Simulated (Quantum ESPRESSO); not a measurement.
# Energy and gap at +3 % biaxial strain: 1T-PtSSe, 1 layer

**Set-up.** Quantum ESPRESSO 7.5 driven by ASE, PBE, GBRV ultrasoft, ESM (bc1); atomic heights clamped; cell area 11.604 Å² at zero strain.

| strain (%) | energy (meV a cell) | gap on the mesh (eV) |
| --- | --- | --- |
| −3 | 115.45 | 1.646 |
| −1.5 | 26.90 | 1.583 |
| 0 | 0.00 | 1.518 |
| +1.5 | 27.50 | 1.440 |

To predict: What are energy and gap at +3 %, and how stiff is the sheet?

**Worked estimate.** About zero, E'' = (26.90 + 27.50 − 2 × 0.00)/1.5² = 24.18 meV per %² and E' = (27.50 − 26.90)/3 = 0.20 meV per %. With E = A K ε², where K = (C11 + C22)/2 + C12 (C11 + C12 for a hexagonal sheet), K = 24.18 × 10/(2 × 11.604) × 16.02 = 167 N/m. The parabola gives E(+3 %) = 0.00 + 3 × (0.20) + 4.5 × 24.18 = 109.4 meV. Continuing the last slope, the gap is 2 × 1.440 − 1.518 = 1.362 eV.

What the calculation gave: E = 102.6 meV and the gap 1.359 eV. The parabola misses by +6.8 meV, too high, since bonds soften under tension. The gap's line misses by +0.003 eV.

Caveats: Clamped heights stiffen sheets with several planes. Semilocal gap, no spin-orbit coupling.

The run (Quantum ESPRESSO, whole script of 5 runs, PBE, PtSeS, k-mesh 12×12×1, cutoff 40 Ry) took 5.7 min on 2 MPI ranks of Arm Neoverse V2, shared host.
